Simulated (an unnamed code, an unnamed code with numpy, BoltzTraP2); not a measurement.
# Ga2SbP (invented, CuAu-ordered zincblende type): deformation potentials from strained cells

What does a small strain do to the gap and valleys of Ga2SbP (invented, CuAu-ordered zincblende type)? The cell was relaxed beforehand at this level; its volume lies 2.5 % over that of the starting entry.

Program: the unnamed code. Level of theory: DFT PBEsol, scalar-relativistic, plane waves, PAW. Results are calculated unless marked as measured.

Report form: the programs' logs are mostly left out.

## 1. Starting point

Symmetry: P-4m2, No. 115, tetragonal system. Conventional cell: a = 4.075 Å, b = 4.075 Å, c = 5.796 Å, α = 90.00°, β = 90.00°, γ = 90.00°. P has 4 Ga at 2.41 Å nearest. Sb has 4 Ga at 2.59 Å nearest. Ga has 2 P at 2.41 Å and 2 Sb at 2.59 Å nearest. Farther neighbours are not listed.

## 2. Tight relaxation

The runs that follow take small differences, which need a base closer to rest than an ordinary relaxation gives.

Input file input.yaml:

```yaml
crystal:
  lattice:
    - [4.0754068033, 0.0, 0.0]
    - [0.0, 4.0754068033, 0.0]
    - [0.0, 0.0, 5.7962837541]
  atoms:
    - { symbol: P, position: [0.0, 0.0, 0.0] }
    - { symbol: Sb, position: [0.5, 0.5, 0.5] }
    - { symbol: Ga, position: [0.0, 0.5, 0.2234816181] }
    - { symbol: Ga, position: [0.5, 0.0, 0.7765183819] }
kpoints:
  mp_grid: { grid: [10, 10, 6] }
hamiltonian:
  xc: pbesol
scf:
  occupations: { method: gaussian, width: 0.01 }
output:
  forces: true
  stress: true
  eigenvalues: true
relax:
  adjacent_minimum: "off"
  f_tol: 0.001
  max_steps: 60
  cell: { stress_tol: 0.01 }
```

Command:

```sh
> dft run input.yaml --threads 2 --pin off --max-ram 5120MiB --backend cpu --events-out ev --progress --plain --runs-dir out
```

Wall time 18 s (2 threads of Intel Xeon 6975P-C (Granite Rapids), shared host); peak memory 0.56 GiB.

Little changed from the start: no atom moved by 0.005 Å and no cell edge by 0.1 %.

Numbers from this step:

```
free energy                         : -14635.3072 eV
pressure                            : -8.80e-4 GPa
energy per atom                     : -3658.8268 eV
volume per atom                     : 24.06 Å³
VBM k                               : 0, 0, 0
CBM k                               : 0, 0, 0
gap on the ground-state mesh        : 0.09879 eV
direct gap on the ground-state mesh : 0.09879 eV
```

## 3. Curvature at the band edges

The curvature is taken from levels at small steps around each extremum, in 13 directions and at two step lengths.

Input file input.yaml:

```yaml
crystal:
  lattice:
    - [4.0754586524, 0.0, 0.0]
    - [0.0, 4.0754586524, 0.0]
    - [0.0, 0.0, 5.7945981368]
  atoms:
    - { symbol: P, position: [0.0, 0.0, 0.0] }
    - { symbol: Sb, position: [0.5, 0.5, 0.5] }
    - { symbol: Ga, position: [0.0, 0.5, 0.2234669371] }
    - { symbol: Ga, position: [0.5, 0.0, 0.7765330629] }
kpoints:
  mp_grid: { grid: [10, 10, 6] }
hamiltonian:
  xc: pbesol
scf:
  occupations: { method: gaussian, width: 0.01 }
  n_extra_bands: 10
output:
  eigenvalues: true
  eigenstates:
    kpoints:
      - [0.0, 0.0, 0.0]
      - [0.005189035, 0.0, 0.0]
      - [0.0, 0.005189035, 0.0]
      - [0.0, 0.0, 0.007377911]
      - [0.003669202, 0.003669202, 0.0]
      - [0.003669202, -0.003669202, 0.0]
      - [0.003669202, 0.0, 0.005216971]
      - [0.003669202, 0.0, -0.005216971]
      [... 257 more points cut here ...]
checkpoint:
  read: start.run
  write: ck
  compress: false
  write_wavefunctions: false
  write_every: 100000
```

It took 18 s on 2 threads; peak memory 0.71 GiB.

This step gave:

```yaml
gap: 0.0988 eV
gap_on_the_ground_state_mesh: 0.09878 eV
direct_gap_on_the_ground_state_mesh: 0.09878 eV
least_direct_gap_at_the_extrema: 0.0988 eV
```

Principal masses from central differences at 0.008 and 0.03 1/Å; none where several bands meet, where no mass tensor could be fitted or where the gap at the point is too small for a parabola. Band extrema:

| band | point | k1 | k2 | k3 | valleys in the zone | degeneracy | E - E_VBM (eV) | direct gap there (eV) | m1 (m_e) | m2 (m_e) | m3 (m_e) | DOS mass of one valley (m_e) | conductivity mass (m_e) | non-parabolicity (1/eV) |
| --- | --- | --- | --- | --- | --- | --- | --- | --- | --- | --- | --- | --- | --- | --- |
| conduction | Γ | 0 | 0 | 0 | 1 | 1 | 0.0988 | 0.0988 | - | - | - | - | - | - |
| conduction | R | 0 | -0.5 | -0.5 | 2 | 1 | 0.2378 | 0.7682 | 0.119 | 0.154 | 0.229 | 0.161 | 0.156 | 1 |
| conduction | M | -0.5 | -0.5 | 0 | 1 | 1 | 0.7391 | 3.274 | 0.177 | 0.391 | 0.391 | 0.3 | 0.278 | - |
| valence | Γ | 0 | 0 | 0 | 1 | 2 | 0 | 0.0988 | - | - | - | - | - | - |
| valence | R | 0 | -0.5 | -0.5 | 2 | 1 | -0.5304 | 0.7682 | 0.0756 | 1.12 | 2.81 | 0.619 | 0.207 | 1.1 |

The refined gap is 0.099 eV, within a few meV of the value on the ground-state mesh. Spin–orbit coupling is left out, and with these heavy atoms it can move the edges and change the masses.

## 4. Strained cell: uniform, +0.5 %

Uniform scaling of the cell gives the volume potentials and the stiffness against it.

The cell differs from the one that the last finished run ended in (a 4.075 → 4.096 Å, b 4.075 → 4.096 Å, c 5.795 → 5.824 Å).

Input file input.yaml:

```yaml
crystal:
  lattice:
    - [4.0958359457, 0.0, 0.0]
    - [0.0, 4.0958359457, 0.0]
    - [0.0, 0.0, 5.8235711275]
  atoms:
    - { symbol: P, position: [0.0, 0.0, 0.0] }
    - { symbol: Sb, position: [0.5, 0.5, 0.5] }
    - { symbol: Ga, position: [0.0, 0.5, 0.2234669371] }
    - { symbol: Ga, position: [0.5, 0.0, 0.7765330629] }
kpoints:
  mp_grid: { grid: [8, 8, 6] }
hamiltonian:
  xc: pbesol
scf:
  occupations: { method: gaussian, width: 0.01 }
  n_extra_bands: 8
output:
  forces: true
  stress: true
  eigenvalues: true
  eigenstates:
    kpoints:
      - [0.0, 0.0, 0.0]
      - [0.0, 0.5, 0.5]
      - [0.5, 0.0, 0.5]
      - [0.5, 0.5, 0.0]
      - [0.0, 0.0, 0.0]
  write_potential: true
  volumetric_format: npy
relax:
  adjacent_minimum: "off"
  f_tol: 0.002
  max_steps: 30
```

Wall time 13 s (2 threads); peak memory 0.53 GiB; 25 s of CPU time.

No atom moved by 0.005 Å in the relaxation.

From the run's Fermi level; bands 1 to 23 are filled. Levels at the listed points:

| k1 | k2 | k3 | band 21 (eV) | band 22 (eV) | band 23 (eV) | band 24 (eV) | band 25 (eV) | band 26 (eV) |
| --- | --- | --- | --- | --- | --- | --- | --- | --- |
| 0 | 0 | 0 | -0.2841 | -0.0241 | -0.0241 | 0.0227 | 0.8645 | 1.605 |
| 0 | 0.5 | 0.5 | -1.442 | -1.323 | -0.5443 | 0.1891 | 1.046 | 3.562 |
| 0.5 | 0 | 0.5 | -1.442 | -1.323 | -0.5443 | 0.1891 | 1.046 | 3.562 |
| 0.5 | 0.5 | 0 | -2.842 | -2.842 | -2.513 | 0.7555 | 1.02 | 1.02 |
| 0 | 0 | 0 | -0.2841 | -0.0241 | -0.0241 | 0.0227 | 0.8645 | 1.605 |

The pressure is -0.95 GPa.

## 5. Strained cell: uniform, -0.5 %

The opposite sign, so that central differences cancel the even orders.

The cell differs from the one that the last finished run ended in (a 4.096 → 4.055 Å, b 4.096 → 4.055 Å, c 5.824 → 5.766 Å).

input.yaml: that of step 4 with these lines changed.

```diff
@@ -2,5 +2,5 @@
   lattice:
-    - [4.0958359457, 0.0, 0.0]
-    - [0.0, 4.0958359457, 0.0]
-    - [0.0, 0.0, 5.8235711275]
+    - [4.0550813592, 0.0, 0.0]
+    - [0.0, 4.0550813592, 0.0]
+    - [0.0, 0.0, 5.7656251461]
   atoms:
```

It took 12 s on 2 threads; peak memory 0.52 GiB.

Hardly anything moved in the relaxation; the energy changed by under 0.2 meV an atom.

From the run's Fermi level; bands 1 to 23 are filled. Levels at the listed points:

| k1 | k2 | k3 | band 21 (eV) | band 22 (eV) | band 23 (eV) | band 24 (eV) | band 25 (eV) | band 26 (eV) |
| --- | --- | --- | --- | --- | --- | --- | --- | --- |
| 0 | 0 | 0 | -0.3419 | -0.0721 | -0.0721 | 0.0716 | 0.7636 | 1.615 |
| 0 | 0.5 | 0.5 | -1.549 | -1.422 | -0.6131 | 0.19 | 1.081 | 3.483 |
| 0.5 | 0 | 0.5 | -1.549 | -1.422 | -0.6131 | 0.19 | 1.081 | 3.483 |
| 0.5 | 0.5 | 0 | -3.002 | -3.002 | -2.655 | 0.6253 | 0.9339 | 0.9339 |
| 0 | 0 | 0 | -0.3419 | -0.0721 | -0.0721 | 0.0716 | 0.7636 | 1.615 |

The pressure is 1.00 GPa.

## 6. Strained cell: along x, +0.5 %

A stretch along x gives the potentials and stresses for that axis.

The cell differs from the one that the last finished run ended in (a 4.055 → 4.096 Å, b 4.055 → 4.075 Å, c 5.766 → 5.795 Å).

input.yaml: that of step 5 with these lines changed.

```diff
@@ -2,5 +2,5 @@
   lattice:
-    - [4.0550813592, 0.0, 0.0]
-    - [0.0, 4.0550813592, 0.0]
-    - [0.0, 0.0, 5.7656251461]
+    - [4.0958359457, 0.0, 0.0]
+    - [0.0, 4.0754586524, 0.0]
+    - [0.0, 0.0, 5.7945981368]
   atoms:
```

Elapsed: 29 s, on 2 threads; peak memory 0.6 GiB; 57 s of CPU time.

Hardly anything moved in the relaxation; the energy changed by under 0.2 meV an atom.

From the run's Fermi level; bands 1 to 23 are filled. Levels at the listed points:

| k1 | k2 | k3 | band 21 (eV) | band 22 (eV) | band 23 (eV) | band 24 (eV) | band 25 (eV) | band 26 (eV) |
| --- | --- | --- | --- | --- | --- | --- | --- | --- |
| 0 | 0 | 0 | -0.3015 | -0.0749 | -0.0309 | 0.0309 | 0.8118 | 1.591 |
| 0 | 0.5 | 0.5 | -1.479 | -1.358 | -0.6098 | 0.1525 | 1.035 | 3.539 |
| 0.5 | 0 | 0.5 | -1.469 | -1.349 | -0.5623 | 0.2057 | 1.074 | 3.542 |
| 0.5 | 0.5 | 0 | -2.896 | -2.895 | -2.563 | 0.7112 | 0.9869 | 0.998 |
| 0 | 0 | 0 | -0.3015 | -0.0749 | -0.0309 | 0.0309 | 0.8118 | 1.591 |

## 7. Strained cell: along x, -0.5 %

The cell differs from the one that the last finished run ended in (a 4.096 → 4.055 Å).

input.yaml: that of step 6 with these lines changed.

```diff
@@ -2,3 +2,3 @@
   lattice:
-    - [4.0958359457, 0.0, 0.0]
+    - [4.0550813592, 0.0, 0.0]
     - [0.0, 4.0754586524, 0.0]
```

Elapsed: 28 s, on 2 threads; peak memory 0.61 GiB.

Hardly anything moved in the relaxation; the energy changed by under 0.2 meV an atom.

From the run's Fermi level; bands 1 to 23 are filled. Levels at the listed points:

| k1 | k2 | k3 | band 21 (eV) | band 22 (eV) | band 23 (eV) | band 24 (eV) | band 25 (eV) | band 26 (eV) |
| --- | --- | --- | --- | --- | --- | --- | --- | --- |
| 0 | 0 | 0 | -0.3493 | -0.0895 | -0.0435 | 0.0435 | 0.7951 | 1.599 |
| 0 | 0.5 | 0.5 | -1.536 | -1.411 | -0.5696 | 0.2028 | 1.066 | 3.484 |
| 0.5 | 0 | 0.5 | -1.545 | -1.419 | -0.6186 | 0.1489 | 1.028 | 3.478 |
| 0.5 | 0.5 | 0 | -2.972 | -2.971 | -2.627 | 0.6467 | 0.9337 | 0.9448 |
| 0 | 0 | 0 | -0.3493 | -0.0895 | -0.0435 | 0.0435 | 0.7951 | 1.599 |

## 8. Strained cell: along z, +0.5 %

A stretch along z gives the potentials and stresses for that axis.

The cell differs from the one that the last finished run ended in (a 4.055 → 4.075 Å, c 5.795 → 5.824 Å).

input.yaml: that of step 7 with these lines changed.

```diff
@@ -2,5 +2,5 @@
   lattice:
-    - [4.0550813592, 0.0, 0.0]
+    - [4.0754586524, 0.0, 0.0]
     - [0.0, 4.0754586524, 0.0]
-    - [0.0, 0.0, 5.7945981368]
+    - [0.0, 0.0, 5.8235711275]
   atoms:
```

The job ended after 12 s (2 threads; peak memory 0.53 GiB).

From the run's Fermi level; bands 1 to 23 are filled. Levels at the listed points:

| k1 | k2 | k3 | band 21 (eV) | band 22 (eV) | band 23 (eV) | band 24 (eV) | band 25 (eV) | band 26 (eV) |
| --- | --- | --- | --- | --- | --- | --- | --- | --- |
| 0 | 0 | 0 | -0.3325 | -0.0381 | -0.0381 | 0.0372 | 0.8476 | 1.609 |
| 0 | 0.5 | 0.5 | -1.509 | -1.385 | -0.5527 | 0.1847 | 1.038 | 3.503 |
| 0.5 | 0 | 0.5 | -1.509 | -1.385 | -0.5527 | 0.1847 | 1.038 | 3.503 |
| 0.5 | 0.5 | 0 | -2.918 | -2.918 | -2.576 | 0.691 | 0.9675 | 0.9675 |
| 0 | 0 | 0 | -0.3325 | -0.0381 | -0.0381 | 0.0372 | 0.8476 | 1.609 |

## 9. Strained cell: along z, -0.5 %

The cell differs from the one that the last finished run ended in (c 5.824 → 5.766 Å).

input.yaml: that of step 8 with these lines changed.

```diff
@@ -4,3 +4,3 @@
     - [0.0, 4.0754586524, 0.0]
-    - [0.0, 0.0, 5.8235711275]
+    - [0.0, 0.0, 5.7656251461]
   atoms:
```

Elapsed: 12 s, on 2 threads; peak memory 0.52 GiB.

From the run's Fermi level; bands 1 to 23 are filled. Levels at the listed points:

| k1 | k2 | k3 | band 21 (eV) | band 22 (eV) | band 23 (eV) | band 24 (eV) | band 25 (eV) | band 26 (eV) |
| --- | --- | --- | --- | --- | --- | --- | --- | --- |
| 0 | 0 | 0 | -0.2957 | -0.0602 | -0.0602 | 0.0596 | 0.7794 | 1.603 |
| 0 | 0.5 | 0.5 | -1.484 | -1.362 | -0.6066 | 0.1909 | 1.085 | 3.542 |
| 0.5 | 0 | 0.5 | -1.484 | -1.362 | -0.6066 | 0.1909 | 1.085 | 3.542 |
| 0.5 | 0.5 | 0 | -2.928 | -2.928 | -2.592 | 0.6887 | 0.9861 | 0.9861 |
| 0 | 0 | 0 | -0.2957 | -0.0602 | -0.0602 | 0.0596 | 0.7794 | 1.603 |

## 10. Deformation potentials

Levels of different cells share no zero. Differences between bands need none; single edges are taken against the potential at the nuclei and a deep semicore band.

This step: DFT PBEsol, scalar-relativistic, plane waves, PAW (unnamed code with numpy post-processing).

Numbers from this step:

- modulus for uniform scaling (Voigt): 64.9 GPa
- conduction volume potential: -4.771 eV, from the deepest semicore band
- valence volume potential: -1.538 eV, from the deepest semicore band
- longitudinal constants: 125.5, 125.5, 104.4 GPa, along x, y and z of the run's Cartesian frame, ions relaxed
- effective acoustic potentials: 4.6, 3.68 eV, electrons and holes, as the scattering model takes them: the volume part, with a shear part where a uniaxial potential or b and d were obtained; below cubic symmetry the r.m.s. over the strain directions that were run, each counted once
- bulk modulus: 64.9 GPa
- volume deformation potential of the gap: -3.233 eV, dE_gap/dlnV
- pressure coefficient of the gap: 49.6 meV/GPa

Central differences at +-0.005; hydro per unit volume strain; mean over a degenerate set; potential at the nuclei: smooth potential under a Gaussian of 0.2 Å, mean over atoms; neither reference gives absolute potentials. Deformation, by row:

| strain | band | point | kx (Å⁻¹) | ky (Å⁻¹) | kz (Å⁻¹) | dE/d(strain), from the electrostatic potential at the nuclei (eV) | the same from the deepest semicore band (eV) | lowest branch less the mean (eV) | highest branch less the mean (eV) |
| --- | --- | --- | --- | --- | --- | --- | --- | --- | --- |
| hydro | conduction | Γ | 0 | 0 | 0 | -4.986 | -4.771 | - | - |
| hydro | conduction | R | 0 | -0.771 | -0.542 | -3.385 | -3.169 | - | - |
| hydro | conduction | M | -0.771 | -0.771 | 0 | 0.987 | 1.202 | - | - |
| hydro | valence | Γ | 0 | 0 | 0 | -1.754 | -1.538 | 0 | 0 |
| xx | conduction | Γ | 0 | 0 | 0 | -5.608 | -5.184 | - | - |
| xx | conduction | R | 0 | -0.771 | -0.542 | -9.38 | -8.956 | - | - |
| xx | conduction | R | -0.771 | 0 | -0.542 | 1.329 | 1.752 | - | - |
| xx | conduction | M | -0.771 | -0.771 | 0 | 2.103 | 2.527 | - | - |
| xx | valence | Γ | 0 | 0 | 0 | -2.99 | -2.566 | -4.498 | 4.498 |
| zz | conduction | Γ | 0 | 0 | 0 | -3.73 | -3.933 | - | - |
| zz | conduction | R | 0 | -0.771 | -0.542 | -2.102 | -2.305 | - | - |
| zz | conduction | M | -0.771 | -0.771 | 0 | -1.255 | -1.458 | - | - |
| zz | valence | Γ | 0 | 0 | 0 | 0.721 | 0.518 | 0 | 0 |

One per cent more volume, by uniform scaling, moves the gap of 0.10 eV by -32 meV.

## 11. Results

| Property | Result |
| --- | --- |
| modulus for uniform scaling (Voigt) | 64.9 GPa |
| conduction volume potential | -4.771 eV, from the deepest semicore band |
| valence volume potential | -1.538 eV, from the deepest semicore band |
| longitudinal constants | 125.5, 125.5, 104.4 GPa, along x, y and z of the run's Cartesian frame, ions relaxed |
| effective acoustic potentials | 4.6, 3.68 eV, electrons and holes, as the scattering model takes them: the volume part, with a shear part where a uniaxial potential or b and d were obtained; below cubic symmetry the r.m.s. over the strain directions that were run, each counted once |
| bulk modulus | 64.9 GPa |
| volume deformation potential of the gap | -3.233 eV, dE_gap/dlnV |
| pressure coefficient of the gap | 49.6 meV/GPa |

The gap changes by -3.23 eV per unit of uniform volume strain, and by 50 meV per GPa of hydrostatic pressure. Uniform shrinking of the cell opens the gap. Differences between bands need no reference. Shifts of a single edge depend on the reference, and neither one used here is absolute. Spin–orbit coupling is left out, which can shift and split bands of the heavier elements. The structure was built on a prototype and is not known to exist; its stability against other structures was not tested. The gap is so small that the bands are nearly linear at the steps used, so light masses are not given.

[Launcher and loader lines and one remark on files are left out of these logs.]

[Logs are printed without paths, hosts, clocks, repeated set-up lines and the standing remarks that a program may print on its own settings, such as how far it seeks lower states.]

[Hosts, paths, dates, database ids (printed as entryN), source tags and the programs' standing remarks are cut or masked in the printed files.]
